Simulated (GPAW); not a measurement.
# 2H-CrOS monolayer in an electric field, part 2 of 2

Aim: the dipole that a field along the normal induces in 2H-CrOS monolayer.

GPAW 26.7.0; GPAW, PAW setups; layer in a repeated cell with vacuum, relaxation of atoms and in-plane cell (the session's first sound run).

So far. Step 4 (In a field): The dipole is now -0.129 e Å, against -0.097 in the run without a field. Step 5 (Field on): The dipole is now -0.113 e Å, against -0.097 in the run without a field.

## Step 8: Field on

Level of this step: GPAW, PAW setups; slab in vacuum (GPAW).

The input, run.py:

```python
import json
import numpy as np
from ase import Atoms
from gpaw import GPAW, PW
from gpaw.external import ConstantElectricField

slab = Atoms(
    ['S', 'Cr', 'O'],
    positions=[
        [-0.00000, 1.62901, 9.00000],
        [0.00000, -0.00000, 10.56753],
        [-0.00000, 1.62901, 11.65152]],
    cell=[[2.82154, -0.0, 0.0], [-1.41077, 2.44353, 0.0], [0.0, 0.0, 20.6515]],
    pbc=[True, True, False])

slab.calc = GPAW(mode=PW(500), xc='PBE', kpts={'size': (12, 12, 1), 'gamma': True},
                 occupations={'name': 'fermi-dirac', 'width': 0.05}, nbands='160%',
                 convergence={'density': 1e-05}, maxiter=200,
                 poissonsolver={'dipolelayer': 'xy'},
                 external=ConstantElectricField(0.1, [0, 0, 1]),
                 symmetry={'tolerance': 1e-3}, txt='slab.txt')
result = {}
energy = slab.get_potential_energy()
fermi = slab.calc.get_fermi_level()
v = slab.calc.get_electrostatic_potential().mean((0, 1)) - fermi
n = slab.calc.get_pseudo_density().mean((0, 1))
L = slab.cell[2, 2]
z = np.arange(len(v)) * L / len(v)
low, high = slab.positions[:, 2].min(), slab.positions[:, 2].max()
below, above = np.interp([low - 6.8, high + 6.8], z, v)
slopes = [np.interp(x, z, np.gradient(v, z)) for x in (low - 6.8, high + 6.8)]
eps = np.array([[slab.calc.get_eigenvalues(k, s) for k in range(len(slab.calc.get_ibz_k_points()))]
                for s in range(slab.calc.get_number_of_spins())]) - fermi
top, bottom = eps[eps < 0].max(), eps[eps > 0].min()
dipole = slab.get_dipole_moment()[2]
print(f'energy {energy:.4f} eV, Fermi level {fermi:.4f} eV, dipole {dipole:.5f} e A')
print(f'potential 6.8 A off the faces, from the Fermi level: lower {below:.4f} eV, upper {above:.4f} eV')
print(f'slope of the potential there: lower {slopes[0]:.5f}, upper {slopes[1]:.5f} eV/A')
print(f'nearest levels on the mesh: {top:.4f} and {bottom:.4f} eV')
print('magnetic moment', round(slab.get_magnetic_moment(), 3))
result.update(energy=energy, fermi=fermi, dipole=dipole, below=below, above=above, slopes=slopes, edges=[top, bottom],
              z=z.tolist(), v=v.tolist(), n=n.tolist(), positions=slab.positions.tolist(),
              forces=slab.get_forces(apply_constraint=False).tolist(), moments=slab.get_magnetic_moments().tolist())
json.dump(result, open('result.json', 'w'))
```

Started as:

```console
> OMP_NUM_THREADS=1 OPENBLAS_NUM_THREADS=1 python run.py
```

Output:

```text
energy -21.3505 eV, Fermi level -2.2679 eV, dipole -0.08066 e A
potential 6.8 A off the faces, from the Fermi level: lower 4.7664 eV, upper 6.8845 eV
slope of the potential there: lower -0.00117, upper 0.00071 eV/A
nearest levels on the mesh: -0.1207 and 0.1491 eV
magnetic moment 0.0
```

It took 31 s on 1 thread of AMD EPYC 9B45 (Zen 5), shared host; peak memory 0.32 GiB.

Table of electrostatic potential energy of an electron (without an applied field's), less the Fermi level, planar mean by z:

z (Å), electrostatic potential energy of an electron (without an applied field's), less the Fermi level, planar mean (eV) and a bar from the least value:
```
        0        5.8 #############################
        1        4.8 ############################
        2        4.8 ############################
        3        4.8 ############################
        4        4.8 ############################
        5        4.8 ############################
        6        4.8 ############################
        7        4.6 ############################
        8        1.9 #########################
        9      -25.9 
       10       -8.6 ################
       11      -11.5 #############
       12       -1.4 ######################
       13        6.7 ##############################
       14        6.9 ##############################
       15        6.9 ##############################
       16        6.9 ##############################
       17        6.9 ##############################
       18        6.9 ##############################
       19        6.9 ##############################
       20        6.9 ##############################
```

The dipole is now -0.0807 e Å, against -0.097 in the run without a field.

## Step 9: Field on

run.py: that of step 8 with these lines changed.

```diff
@@ -19,3 +19,3 @@
                  poissonsolver={'dipolelayer': 'xy'},
-                 external=ConstantElectricField(0.1, [0, 0, 1]),
+                 external=ConstantElectricField(0.2, [0, 0, 1]),
                  symmetry={'tolerance': 1e-3}, txt='slab.txt')
```

Output:

```text
energy -21.3432 eV, Fermi level -2.2870 eV, dipole -0.06440 e A
potential 6.8 A off the faces, from the Fermi level: lower 5.0052 eV, upper 6.6964 eV
slope of the potential there: lower -0.00117, upper 0.00071 eV/A
nearest levels on the mesh: -0.1169 and 0.1457 eV
magnetic moment 0.0
```

It took 31 s on 1 thread; peak memory 0.32 GiB.

Electrostatic potential energy of an electron (without an applied field's), less the Fermi level, planar mean against z:

z (Å), electrostatic potential energy of an electron (without an applied field's), less the Fermi level, planar mean (eV) and a bar from the least value:
```
        0        5.9 #############################
        1        5.0 ############################
        2        5.0 ############################
        3        5.0 ############################
        4        5.0 ############################
        5        5.0 ############################
        6        5.0 ############################
        7        4.9 ############################
        8        2.1 ##########################
        9      -25.7 
       10       -8.6 ################
       11      -11.6 #############
       12       -1.6 ######################
       13        6.5 ##############################
       14        6.7 ##############################
       15        6.7 ##############################
       16        6.7 ##############################
       17        6.7 ##############################
       18        6.7 ##############################
       19        6.7 ##############################
       20        6.7 ##############################
```

The dipole is now -0.0644 e Å, against -0.097 in the run without a field.

## Step 10: Field on

run.py: that of step 9 with these lines changed.

```diff
@@ -19,3 +19,3 @@
                  poissonsolver={'dipolelayer': 'xy'},
-                 external=ConstantElectricField(0.2, [0, 0, 1]),
+                 external=ConstantElectricField(0.3, [0, 0, 1]),
                  symmetry={'tolerance': 1e-3}, txt='slab.txt')
```

Output:

```text
energy -21.3375 eV, Fermi level -2.3067 eV, dipole -0.04810 e A
potential 6.8 A off the faces, from the Fermi level: lower 5.2452 eV, upper 6.5087 eV
slope of the potential there: lower -0.00116, upper 0.00071 eV/A
nearest levels on the mesh: -0.1130 and 0.1423 eV
magnetic moment 0.0
```

Elapsed: 31 s, on 1 thread; peak memory 0.32 GiB.

The dipole is now -0.0481 e Å, against -0.097 in the run without a field.

## Step 11: The series

The members are put on one axis.

This step: induced dipole against applied field (GPAW 26.7.0).

Table of dipole along the normal by field:

```tsv
field (V/Å)	dipole along the normal (e·Å)
-0.200	-0.129
-0.100	-0.113
-0.050	-0.105
0.000	-0.0971
0.050	-0.0888
0.100	-0.0807
0.200	-0.0644
0.300	-0.0481
```

## Step 12: A changed run

One more run, with changed settings.

This step: GPAW, PAW setups; slab in vacuum (GPAW 26.7.0).

run.py: that of step 10 with these lines changed.

```diff
@@ -3,4 +3,3 @@
 from ase import Atoms
-from gpaw import GPAW, PW
-from gpaw.external import ConstantElectricField
+from gpaw import GPAW
 
@@ -15,7 +14,6 @@
 
-slab.calc = GPAW(mode=PW(500), xc='PBE', kpts={'size': (12, 12, 1), 'gamma': True},
+slab.calc = GPAW(mode='fd', h=0.4, xc='PBE', kpts={'size': (12, 12, 1), 'gamma': True},
                  occupations={'name': 'fermi-dirac', 'width': 0.05}, nbands='160%',
-                 convergence={'density': 1e-05}, maxiter=200,
+                 convergence={'density': 1e-05}, maxiter=100,
                  poissonsolver={'dipolelayer': 'xy'},
-                 external=ConstantElectricField(0.3, [0, 0, 1]),
                  symmetry={'tolerance': 1e-3}, txt='slab.txt')
```

Output:

```text
energy -116.2994 eV, Fermi level -6.9666 eV, dipole -0.08984 e A
potential 6.8 A off the faces, from the Fermi level: lower 5.7894 eV, upper 8.1438 eV
slope of the potential there: lower 0.00000, upper 0.00000 eV/A
nearest levels on the mesh: -0.0767 and 0.0026 eV
magnetic moment 0.0
```

It took 18 s on 1 thread; peak memory 0.15 GiB.

The run finished. A setting was moved off its sound value on purpose, so it serves as a test and not as the result.

The fault put into the input: a grid far too coarse (mode = "fd" and h = 0.4).

Side by side:

```tsv
quantity	this run	sound run	difference
dipole along the normal (e·Å)	-0.089841	-0.097061	0.00722
upper work function (eV)	8.1438	7.0730	1.07
lower work function (eV)	5.7894	4.5286	1.26
```

One result that differs is the lower work function, 5.79 eV against 4.53 eV.

## Step 13: Results

| Item | Value |
| --- | --- |
| work function, upper and lower face | 7.073 and 4.529 eV |
| dipole along the normal | -0.0971 e Å |
| induced dipole per field | 0.162 e Å per V/Å |
| out-of-plane polarisability per area, α/(ε0 A) | 4.26 Å |

In words: The field induces 0.162 e Å per V/Å, a polarisable thickness α/(ε0 A) of 4.26 Å beside 2.65 Å between the outermost nuclei. A perfect conductor would give the distance between its two image planes; a dielectric of thickness t gives t(1 - 1/ε). The two faces differ by 2.5 eV, the step that the slab's dipole makes (e p/(ε0 A) gives 2.5 eV), so the dipole layer is needed. The induced dipole is linear in the field over this range. The relaxation of atoms and cell ran in a fully periodic cell without the dipole layer, so the atoms of this polar layer felt a small spurious field. The runs had no spin polarisation, so a magnetic state, which thin layers of d-metal atoms can have, wasn't tested. The layer's cell and atoms come from the relaxation; spin-orbit coupling and temperature are left out.

[Logs are printed without paths, hosts, clocks, repeated set-up lines and the standing remarks that a program may print on its own settings, such as how far it seeks lower states.]

[Hosts, paths, dates, database ids (printed as entryN), source tags and the programs' standing remarks are cut or masked in the printed files.]
